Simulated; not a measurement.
# Stack of 1T-NiI2 under honeycomb ZnS, shifted by two thirds of the diagonal in a perpendicular field, part 2 of 4

Aim: how the stack of 1T-NiI2 under honeycomb ZnS, shifted by two thirds of the diagonal screens a field along its normal, and what the field does to its bands. A positive field points along +c.

Plane-wave DFT, PBE+U-D4, built-in PAW.

So far. Step 2 (Relaxation): The lattice constant a goes from 3.930 to 3.884 Å.

### 3. Single point, field 0

A sawtooth potential applies the field, turning back in the middle of the vacuum. With the dipole correction the typed value is the field outside the slab. The induced dipole is small, so the SCF threshold is tight.

The cell differs from the one that the last finished run ended in (c 42.153 → 25.090 Å).

The input, input.yaml:

```yaml
crystal:
  lattice:
    - [3.8842543391, 0.0, 0.0]
    - [-1.9421271696, 3.3638629325, 0.0]
    - [0.0, 0.0, 25.0902269324]
  atoms:
    - { symbol: I, position: [0.6666666667, 0.3333333333, 0.3587054045], spin: 0.19 }
    - { symbol: Ni, position: [0.0, 0.0, 0.4204871554], spin: 1.36 }
    - { symbol: I, position: [0.3333333333, 0.6666666667, 0.4824863307], spin: 0.19 }
    - { symbol: S, position: [0.3333333333, 0.6666666667, 0.6412945955] }
    - { symbol: Zn, position: [0.0, 0.0, 0.6384093632] }
magnetization:
  spin_polarized: true
kpoints:
  mp_grid: { grid: [12, 12, 1] }
  band_path:
    path: [[0, 0, 0], [0.5, 0, 0], [0.33333333, 0.33333333, 0], [0, 0, 0]]
    npoints: 16
hamiltonian:
  xc: pbe
  dispersion: d4
  hubbard: { sites: [{ species: Ni, l: d, u_eff: 3.0 }] }
scf:
  occupations: { method: fermi_dirac, width: 0.05 }
  convergence: { dr2_threshold: 1.0e-10 }
efield:
  axis: 3
  dipole_correction: true
  ramp_position: 0.97
  ramp_width: 0.06
  amplitude: 0
output:
  dos: { projected: true, e_range: [-6, 5] }
  bader: true
  write_potential: true
  write_density: true
  volumetric_format: npy
  elf: true
```

Run with:

```bash
dft run input.yaml --threads 4 --pin off --max-ram 12288MiB --backend cpu --events-out ev --progress --plain --runs-dir out
```

Numbers of over 12 decimals in the logs are rounded to 6 here.

The program printed:

```text
[...]
Crystal: 5 atoms, lattice volume = 327.831 Å³
Basis set: ecut = 420 eV, 6491 PW (Γ)
Bands: 44, of which v1, the nominal top of the filled ones, is band 35 counted from 1 (34 counted from 0)
Symmetry: 6 space group operations
k-points: 19 of 144 (time reversal used)
[...]
Starting moments: Σ|m| = 1.74 μB on 3 of 5 sites
[...]
SCF iter   1: F=—  HF=-25090.453503 eV  |F-HF|=—  |Δ(HF+E_count)|=         —  Δρ=6.64e-2 (↑1.78e-2 ↓6.64e-2)  dr2=2.21e1  dr2_m=2.08e0  M=0.748 μB ∫|m|=0.776 μB  β_m=0.30  ethr=3.10e-3  p=0.000 e·Å  D=4.66e-7 V/Å  ΔV_dip=-0.00 eV  dr2_dipole=2.69e-4  V_vac-E_F(+/−)=6.44/6.44 eV  ⟨swp⟩=13.8  Hψ=9732  notcnv=0  defer=9
efield: sawtooth ramp at fractional position 0.9700 (set: `efield.ramp_position`, or a place that a band, a saddle search or an elastic batch's reference lends), width 0.0600; the density the first Hamiltonian is built on has a dipole p = 0.000 e·Å; the dipole correction subtracts the counter field D = 4.66e-7 V/Å, which shifts the + side's vacuum level by -0.00 eV against the − side's; the planar-averaged density in the ramp window peaks in size at 3.7e-6 e/Å³
[...]
SCF iter   2: F=—  HF=-25088.866955 eV  |F-HF|=—  |Δ(HF+E_count)|=    1.59e0  Δρ=3.65e-2 (↑1.24e-2 ↓3.65e-2)  dr2=4.10e0  dr2_m=6.22e-1  M=1.950 μB ∫|m|=1.979 μB  β_m=1.00  ethr=3.10e-3  p=0.000 e·Å  D=6.34e-7 V/Å  ΔV_dip=-0.00 eV  dr2_dipole=1.04e-3  V_vac-E_F(+/−)=5.22/5.22 eV  ⟨swp⟩=3.9  Hψ=4137  notcnv=0  defer=112  κ⁻¹=1.0e0(r=1)
[...]
SCF iter  10: F=—  HF=-25088.675893 eV  |F-HF|=—  |Δ(HF+E_count)|=   4.53e-3  Δρ=3.95e-4 (↑2.10e-4 ↓3.95e-4)  dr2=9.41e-4  dr2_m=5.95e-5  M=2.000 μB ∫|m|=2.077 μB  β_m=1.20  ethr=7.55e-7  p=-0.006 e·Å  D=-3.09e-3 V/Å  ΔV_dip=0.08 eV  dr2_dipole=5.49e-7  V_vac-E_F(+/−)=5.13/5.05 eV  ⟨swp⟩=2.0  Hψ=2967  notcnv=0  defer=112  κ⁻¹=1.0e0(r=1)
density mixer auto → broyden: gapped, with many states about μ (density of states about μ 0.26 of a free-electron gas's, 58 screened modes)
SCF iter  11: F=—  HF=-25088.684446 eV  |F-HF|=—  |Δ(HF+E_count)|=   8.55e-3  Δρ=2.32e-4 (↑2.21e-4 ↓2.32e-4)  dr2=2.30e-4  dr2_m=5.28e-6  M=2.000 μB ∫|m|=2.076 μB  β_m=1.20  ethr=7.55e-7  p=-0.005 e·Å  D=-2.73e-3 V/Å  ΔV_dip=0.07 eV  dr2_dipole=5.05e-6  V_vac-E_F(+/−)=5.14/5.07 eV  ⟨swp⟩=2.8  Hψ=3019  notcnv=0  defer=112  κ⁻¹=6.6e-1(r=2)
[...]
SCF iter  24: F=-25088.690384 eV  HF=-25088.690384 eV  |F-HF|=2.91e-11  |Δ(HF+E_count)|=  9.09e-11  Δρ=2.68e-8 (↑1.09e-8 ↓2.68e-8)  dr2=3.00e-12  dr2_m=4.45e-13  M=2.000 μB ∫|m|=2.076 μB  ethr=1.00e-12  p=-0.006 e·Å  D=-3.37e-3 V/Å  ΔV_dip=0.08 eV  dr2_dipole=9.16e-14  V_vac-E_F(+/−)=5.13/5.05 eV  ⟨swp⟩=2.0  Hψ=3145  notcnv=0
SCF 1 converged in 24 iterations: F = -25088.690384 eV  dr2 = 3.00e-12
[...]
this state was not tested for a lower state beside it, because the mixer in use, unlike msr1, does not test its closes by its own steps (another_mixer; see scf.mixing.algorithm and scf.lower_state_search)
NSCF: frozen V_eff on 49 k-points
efield: sawtooth ramp at fractional position 0.9700 (kept from the solve that this one continues, or follows in the run), width 0.0600; the density the first Hamiltonian is built on has a dipole p = -0.006 e·Å; the dipole correction subtracts the counter field D = -3.37e-3 V/Å, which shifts the + side's vacuum level by +0.08 eV against the − side's; the planar-averaged density in the ramp window peaks in size at 5.9e-6 e/Å³
SCF converged after 24 iterations
Magnetization: 1.9999 μB (36.0000 up, 34.0000 down)
Absolute magnetization: 2.0767 μB (∫|ρ↑−ρ↓|, with the PAW one-centre terms)
[...]
Per-site moments (μB) at R_I (Å): [(0.193055, 1.124546), (1.363829, 1.124546), (0.193031, 1.125827), (0.00498582, 0.925544), (0.00016606, 0.925544)]
Free energy (F): -25088.690384 eV
[...]
Internal energy: -25088.690352 eV  (E = F + TS)
E sigma→0 (E₀):  -25088.690368 eV
Entropy (-TS):   -0.000032 eV (-0.006 meV/atom)
Fermi energy:    -0.114103 eV
Dipole field:    D = -0.003369 V/Å  (p = -0.006104 e·Å, saw-weighted, corrected)
Work function:   Φ+ = 5.1323 eV   Φ− = 5.0478 eV
Levels:          The Fermi level and band energies are counted from a zero that moves with the ramp; work functions are not
[...]
--- Band table (eV; the first three rows and the last of 38) ---
  k-point 0 ↑: bands = [... 31 lower, -1.1652, -1.0131, -1.0131, -0.4793, -0.4793, 1.4297, 3.6153, 4.2984, ... 5 higher]
  k-point 1 ↑: bands = [... 31 lower, -1.3923, -1.2869, -1.1364, -0.7984, -0.5016, 1.8687, 3.8685, 4.5896, ... 5 higher]
  k-point 2 ↑: bands = [... 31 lower, -1.6944, -1.5966, -1.4591, -1.4448, -0.5693, 2.5974, 4.1914, 4.5483, ... 5 higher]
  k-point 18 ↓: bands = [... 31 lower, -2.5738, -2.4953, -1.1930, 0.4800, 0.5035, 3.2246, 4.0905, 5.3697, ... 5 higher]
Occupation matrices written to <dir>
--- Bader charges: 5 sites ---
  site symbol  charge [e]  shift [e]    m [muB]
     0      I     -0.2941     0.0021     0.3204
     1     Ni      0.5867     0.0043     1.3547
     2      I     -0.2981     0.0021     0.3158
     3      S     -0.8853     0.0056     0.0089
     4     Zn      0.8909     0.0056     0.0002
  estimated error of the sums over rays = 4.6e-4 e
```

The job ended after 59 s (4 threads of Arm Neoverse V1, shared host; peak memory 1.4 GiB; 3.9 min of CPU time).

The column dr2 measures how far the density is from self-consistency, as an energy; F and HF (Harris–Foulkes) agree once it is small.

Numbers from this step:

```
dipole along the normal           : -0.006104 e·Å
gap along the path                : 0.7696 eV
step between the vacuum levels    : 0.08454 eV
ionisation energy, upper face     : 5.498 eV
electron affinity, upper face     : 4.728 eV
ionisation energy, lower face     : 5.413 eV
gap, the smaller of path and mesh : 0.7696 eV
```

Running mean over a fixed 2.6 Å (it still follows the layers) of the planar mean; the ramp of the sawtooth is left out. The electron's electrostatic potential energy less the Fermi level by z:

z (Å), electron's electrostatic potential energy less the Fermi level (eV) and a bar from the least value:
```
      3.5       5.05 ##############################
      4.0       5.05 ##############################
      4.5       5.05 ##############################
      5.0       5.04 ##############################
      5.5       5.03 ##############################
      6.0       4.99 ##############################
      6.5       4.80 #############################
      7.0       4.03 ###########################
      7.5       2.67 ######################
      8.0       1.28 ##################
      8.5      -0.29 #############
      9.0      -2.04 ########
      9.5      -3.76 ##
     10.0      -4.29 #
     10.5      -4.51 
     11.0      -4.35 #
     11.5      -3.95 ##
     12.0      -2.46 ######
     12.5      -0.67 ############
     13.0       0.85 #################
     13.5       2.10 #####################
     14.0       2.79 #######################
     14.5       1.51 ###################
     15.0      -1.34 ##########
     15.5      -3.35 ####
     16.0      -3.79 ##
     16.5      -3.46 ###
     17.0      -1.76 #########
     17.5       1.32 ##################
     18.0       3.93 ##########################
     18.5       4.86 #############################
     19.0       5.07 ##############################
     19.5       5.12 ##############################
     20.0       5.13 ##############################
     20.5       5.13 ##############################
     21.0       5.13 ##############################
     21.5       5.13 ##############################
     22.0       5.13 ##############################
```

The density of states has structure finer than the step of the table below, so its rows give means over 0.2 eV, whole bins alone (the curve runs from -6 to 2.38 eV). Peaks (eV: height): total -5.26: 21.2, -5.15: 9.77, -4.43: 9.34, -3.74: 10.6, -3.19: 14.3, -2.50: 9.71, 0.86: 13.1; up -5.31: 7.94, -5.26: 20.4, -5.15: 6.10, -4.92: 6.48, -4.29: 6.82, -4.07: 6.12, -3.79: 7.62; down -3.19: 13.3, -3.08: 7.55, -2.99: 6.54, -2.50: 7.29, -2.36: 6.72, -1.42: 7.20, 0.86: 13.1.

Density of states against energy, zero at the Fermi level of the run, which the smearing sets inside the gap; means over each step; values in states/eV a cell:

```csv
energy (eV),total,up,down
-5.8,0.337,0.337,0
-5.6,1.11,0.983,0.129
-5.4,3.72,3.00,0.727
-5.2,8.49,6.81,1.69
-5.0,6.18,4.06,2.12
-4.8,3.19,1.49,1.70
-4.6,4.07,2.51,1.56
-4.4,6.02,3.07,2.96
-4.2,4.37,3.04,1.33
-4.0,3.51,2.33,1.19
-3.8,7.39,5.00,2.39
-3.6,5.85,3.22,2.63
-3.4,3.22,1.21,2.01
-3.2,6.70,1.52,5.18
-3.0,6.39,1.91,4.48
-2.8,5.24,3.14,2.10
-2.6,7.80,3.08,4.72
-2.4,8.07,2.11,5.97
-2.2,6.70,1.93,4.77
-2.0,4.23,1.35,2.88
-1.8,3.72,2.10,1.62
-1.6,4.94,3.46,1.48
-1.4,6.26,2.67,3.59
-1.2,4.77,2.41,2.36
-1.0,2.90,2.38,0.525
-0.8,2.93,2.64,0.298
-0.6,1.04,1.03,0.00739
-0.4,0.426,0.426,0
-0.2,0,0,0
0.0,0,0,0
0.2,0,0,0
0.4,0.814,0,0.814
0.6,3.03,0,3.03
0.8,4.56,0,4.56
1.0,1.65,0,1.65
1.2,0.0448,0,0.0448
1.4,0,0,0
1.6,0.0258,0.0133,0.0125
1.8,0.109,0.0554,0.0540
2.0,0.160,0.0798,0.0800
2.2,0.175,0.0878,0.0871
```

Projected DOS per atom over height of the atomic layer and energy from the Fermi level. Layers: I Ni I ZnS from below.

Ten even steps from '0' (0.00 states/eV) to '9' (3.32 states/eV), each cell a mean:
```
0000
0000
0000
1310
1610
0000
0000
0000
3030
3133
3132
4231
5552
3542
2921
1811
1911
3630
2321
3832
2720
0000
```
Columns: height of the atomic layer (Å) from 9 to 16.1 (not evenly spaced); rows upwards: energy from the Fermi level (eV) from -5.96 to 2.32.

Projected DOS per atom, spin up over height of the atomic layer and energy from the Fermi level. Layers: I Ni I ZnS from below.

Values in states/eV, 22 rows by 4 columns, each cell a mean:
```
0.00 0.00 0.00 0.04
0.00 0.00 0.00 0.03
0.00 0.00 0.00 0.00
0.00 0.00 0.00 0.00
0.00 0.00 0.00 0.00
0.00 0.00 0.00 0.00
0.00 0.00 0.00 0.00
0.30 0.06 0.29 0.00
0.96 0.24 1.05 0.23
0.82 0.20 0.85 0.34
0.80 0.16 0.63 0.64
0.41 0.08 0.35 0.30
0.55 0.15 0.55 0.43
0.79 0.36 0.83 0.46
0.34 0.39 0.35 0.23
0.34 1.56 0.36 0.18
0.17 2.63 0.18 0.23
0.32 1.92 0.32 0.15
0.44 0.76 0.44 0.22
0.65 2.63 0.65 0.43
0.50 2.37 0.52 0.02
0.10 0.13 0.11 0.00
```
Columns: height of the atomic layer (Å) from 9 to 16.1 (not evenly spaced); rows upwards: energy from the Fermi level (eV) from -5.96 to 2.32.

Projected DOS per atom, spin down over height of the atomic layer and energy from the Fermi level. Layers: I Ni I ZnS from below.

Ten even steps from '0' (0.00 states/eV) to '9' (2.87 states/eV), each cell a mean:
```
0000
0000
0000
1310
1710
0000
0000
0000
0000
1012
1011
3221
4641
1411
1910
0400
1210
2120
1110
1111
0000
0000
```
Columns: height of the atomic layer (Å) from 9 to 16.1 (not evenly spaced); rows upwards: energy from the Fermi level (eV) from -5.96 to 2.32.

Deep bands are left out, so band numbers here count from the lowest band kept and differ from the log's. The electronic bands at the labelled points (eV, zero at the Fermi level of the run, which the smearing sets inside the gap; # counts the bands kept):

| point | up #16 | up #17 | up #18 | up #19 | down #16 | down #17 | down #18 | down #19 |
| --- | --- | --- | --- | --- | --- | --- | --- | --- |
| Γ | -0.90 | -0.90 | -0.37 | -0.37 | -0.68 | -0.68 | 1.11 | 1.11 |
| halfway | -1.87 | -1.71 | -1.28 | -0.55 | -1.47 | -1.33 | 0.50 | 0.98 |
| M | -2.45 | -1.47 | -0.92 | -0.72 | -2.17 | -1.24 | 0.84 | 0.93 |
| halfway | -2.81 | -1.48 | -1.29 | -0.92 | -2.25 | -1.17 | 0.58 | 0.80 |
| K | -3.16 | -1.57 | -1.39 | -0.95 | -2.38 | -1.08 | 0.59 | 0.62 |
| halfway | -2.07 | -1.64 | -1.30 | -0.95 | -1.69 | -1.43 | 0.56 | 0.75 |
| Γ | -0.90 | -0.90 | -0.37 | -0.37 | -0.68 | -0.68 | 1.11 | 1.11 |

Spin density in the ca plane at fractional y = 0.667, with atoms of I and S within 0.2 Å of it.

Ten even steps from '0' (-0.46 × 1e-2 e/Å³) to '9' (4.52 × 1e-2 e/Å³), each cell a mean:
```
24431010000122111000000000000000000000000000
34430010000111111000000000000000000000000000
24431000001222111000000000000000000000000000
23331000013554211100000000000000000000000000
12221000246766421100110011000000000000000000
11111001586444421100111111100000000000000000
11111012693253321101110111100000000000000000
11111001486444421100111111100000000000000000
12221000136776421100110011000000000000000000
23331000002454211100000000000000000000000000
```
Columns run along c (16.0 Å, from fractional 0.32 to 0.96 of the cell), rows up along a (3.9 Å). Atoms in or near the plane, at fractional coordinates: I at (0.48, 0.33), S at (0.64, 0.33).

ELF in the ca plane at fractional y = 0.667, with atoms of I and S within 0.2 Å of it. It is the smooth field of the valence electrons, not physical close to the nuclei.

Ten even steps from '0' (0.00) to '9' (0.89), each cell a mean:
```
00125787776311123332100011222221000000000000
00135787777311111100000001111110000000000000
00124677776311234443200012222221000000000000
00012456664212477778620025677764210000000000
00000123322114776678840158999997531000000000
00000000000025653257860169954899752100000000
00000000000026642347860179920799853100000000
00000000000015663357850169965899752100000000
00000123332114776678840158999987531000000000
00013567765212467777520024566654210000000000
```
Columns run along c (16.0 Å, from fractional 0.24 to 0.88 of the cell), rows up along a (3.9 Å). Atoms in or near the plane, at fractional coordinates: I at (0.48, 0.33), S at (0.64, 0.33).

Electrostatic potential energy in the ca plane at fractional y = 0.667, with atoms of I and S within 0.2 Å of it. With pseudopotentials it is smooth inside the atoms' cores, unlike the true potential.

Ten even steps from '0' (-21 eV) to '9' (5 eV), each cell a mean:
```
87666777888889999999887789999999999999999999
87556777789999999999877789999999999999999999
87667777888889999999887889999999999999999999
98888888876557899999877789999999999999999999
99999998740102689999731258999999999999999999
99999998614861489998400017999999999999999999
99999998507992389998200006999999999999999999
99999998613751489998400027999999999999999999
99989998751013799999742368999999999999999999
98878888876667899999887789999999999999999999
```
Columns run along c (16.0 Å, from fractional 0.32 to 0.96 of the cell; values clipped at the 3rd and 97th percentile), rows up along a (3.9 Å). Atoms in or near the plane, at fractional coordinates: I at (0.48, 0.33), S at (0.64, 0.33).

The gap is 0.77 eV, with the valence edge 5.50 eV and the conduction edge 4.73 eV under the upper vacuum level. Spin-orbit coupling, left out in this run, matters for the bands of elements this heavy.

### 4. Atoms held, field 0.05 V/Å

Edit input.yaml of step 3 so:

```diff
@@ -30,6 +30,4 @@
   ramp_width: 0.06
-  amplitude: 0
+  amplitude: 0.05
 output:
-  dos: { projected: true, e_range: [-6, 5] }
-  bader: true
   write_potential: true
@@ -37,2 +35 @@
   volumetric_format: npy
-  elf: true
```

The program printed:

```text
[...]
Crystal: 5 atoms, lattice volume = 327.831 Å³
Basis set: ecut = 420 eV, 6491 PW (Γ)
Bands: 44, of which v1, the nominal top of the filled ones, is band 35 counted from 1 (34 counted from 0)
Symmetry: 6 space group operations
k-points: 19 of 144 (time reversal used)
[...]
Starting moments: Σ|m| = 1.74 μB on 3 of 5 sites
[...]
k-point 1 ↑: bands = [... 31 lower, -1.4190, -1.2497, -1.1622, -0.8280, -0.5313, 1.9103, 3.8058, 4.6127, ... 5 higher]
  k-point 2 ↑: bands = [... 31 lower, -1.7135, -1.5596, -1.4846, -1.4705, -0.5990, 2.6393, 4.1437, 4.4657, ... 5 higher]
  k-point 18 ↓: bands = [... 31 lower, -2.5943, -2.5318, -1.1549, 0.4506, 0.4743, 3.2290, 4.0940, 5.4133, ... 5 higher]
Occupation matrices written to <dir>
[key lines of the parts left out:]
SCF converged after 23 iterations
Magnetization: 1.9999 μB (36.0000 up, 34.0000 down)
Free energy (F): -25088.690808 eV
Fermi energy:    -0.143633 eV
Dipole field:    D = 0.012731 V/Å  (p = 0.023065 e·Å, saw-weighted, corrected)
```

It took 49 s on 4 threads; peak memory 1.4 GiB; 3.2 min of CPU time.

The dipole is 0.0231 e·Å, 0.0292 e·Å from its value without field, and the gap 0.770 eV.

### 5. Single point, field -0.05 V/Å

Edit input.yaml of step 4 so:

```diff
@@ -30,3 +30,3 @@
   ramp_width: 0.06
-  amplitude: 0.05
+  amplitude: -0.05
 output:
```

The program printed:

```text
[...]
Crystal: 5 atoms, lattice volume = 327.831 Å³
Basis set: ecut = 420 eV, 6491 PW (Γ)
Bands: 44, of which v1, the nominal top of the filled ones, is band 35 counted from 1 (34 counted from 0)
Symmetry: 6 space group operations
k-points: 19 of 144 (time reversal used)
[...]
Starting moments: Σ|m| = 1.74 μB on 3 of 5 sites
[...]
k-point 1 ↑: bands = [... 31 lower, -1.3646, -1.3270, -1.1082, -0.7686, -0.4717, 1.8263, 3.9244, 4.4590, ... 5 higher]
  k-point 2 ↑: bands = [... 31 lower, -1.6744, -1.6367, -1.4327, -1.4167, -0.5394, 2.5546, 4.2325, 4.5922, ... 5 higher]
  k-point 18 ↓: bands = [... 31 lower, -2.5536, -2.4588, -1.2315, 0.5094, 0.5328, 3.2172, 4.0890, 5.3257, ... 5 higher]
Occupation matrices written to <dir>
[key lines of the parts left out:]
SCF converged after 28 iterations
Magnetization: 1.9999 μB (36.0000 up, 34.0000 down)
Free energy (F): -25088.691417 eV
Fermi energy:    -0.084451 eV
Dipole field:    D = -0.019443 V/Å  (p = -0.035225 e·Å, saw-weighted, corrected)
```

It took 52 s on 4 threads; peak memory 1.4 GiB; 3.4 min of CPU time.

The dipole is -0.0352 e·Å, -0.0291 e·Å from its value without field, and the gap 0.769 eV.

### 6. Single point, field 0.1 V/Å

Edit input.yaml of step 5 so:

```diff
@@ -28,5 +28,5 @@
   dipole_correction: true
-  ramp_position: 0.97
-  ramp_width: 0.06
-  amplitude: -0.05
+  ramp_position: 0.9541
+  ramp_width: 0.0822
+  amplitude: 0.1
 output:
```

The program printed:

```text
[...]
Crystal: 5 atoms, lattice volume = 327.831 Å³
Basis set: ecut = 420 eV, 6491 PW (Γ)
Bands: 44, of which v1, the nominal top of the filled ones, is band 35 counted from 1 (34 counted from 0)
Symmetry: 6 space group operations
k-points: 19 of 144 (time reversal used)
[...]
Starting moments: Σ|m| = 1.74 μB on 3 of 5 sites
[...]
k-point 1 ↑: bands = [... 31 lower, -1.4348, -1.2180, -1.1661, -0.8488, -0.5522, 1.9598, 3.7432, 4.5276, ... 5 higher]
  k-point 2 ↑: bands = [... 31 lower, -1.7229, -1.5278, -1.5006, -1.4744, -0.6200, 2.6889, 4.0937, 4.3870, ... 5 higher]
  k-point 18 ↓: bands = [... 31 lower, -2.6064, -2.5595, -1.1085, 0.4299, 0.4539, 3.2390, 4.1081, 5.4650, ... 5 higher]
Occupation matrices written to <dir>
[key lines of the parts left out:]
SCF converged after 25 iterations
Magnetization: 1.9999 μB (36.0000 up, 34.0000 down)
Free energy (F): -25088.692691 eV
Fermi energy:    -0.164428 eV
Dipole field:    D = 0.028862 V/Å  (p = 0.052289 e·Å, saw-weighted, corrected)
```

The job ended after 50 s (4 threads; peak memory 1.4 GiB; 3.3 min of CPU time).

The dipole is 0.0523 e·Å, 0.0584 e·Å from its value without field, and the gap 0.770 eV.

(Continued in part 3 of 4.)

[Logs are printed without paths, hosts, clocks, repeated set-up lines and the standing remarks that a program may print on its own settings, such as how far it seeks lower states.]

[Hosts, paths, dates, database ids (printed as entryN), source tags and the programs' standing remarks are cut or masked in the printed files.]

[Maps of the electrostatic potential energy from the program leave out the sawtooth potential of an applied field or a dipole correction, so their vacuum need not be flat; planar profiles and work functions include it.]

[The density of states shown here was stored with 400 of the rows of the run's finer table, so its peaks can read low, often by over a quarter, or be missed, and its means over a window can be off by a tenth or more.]
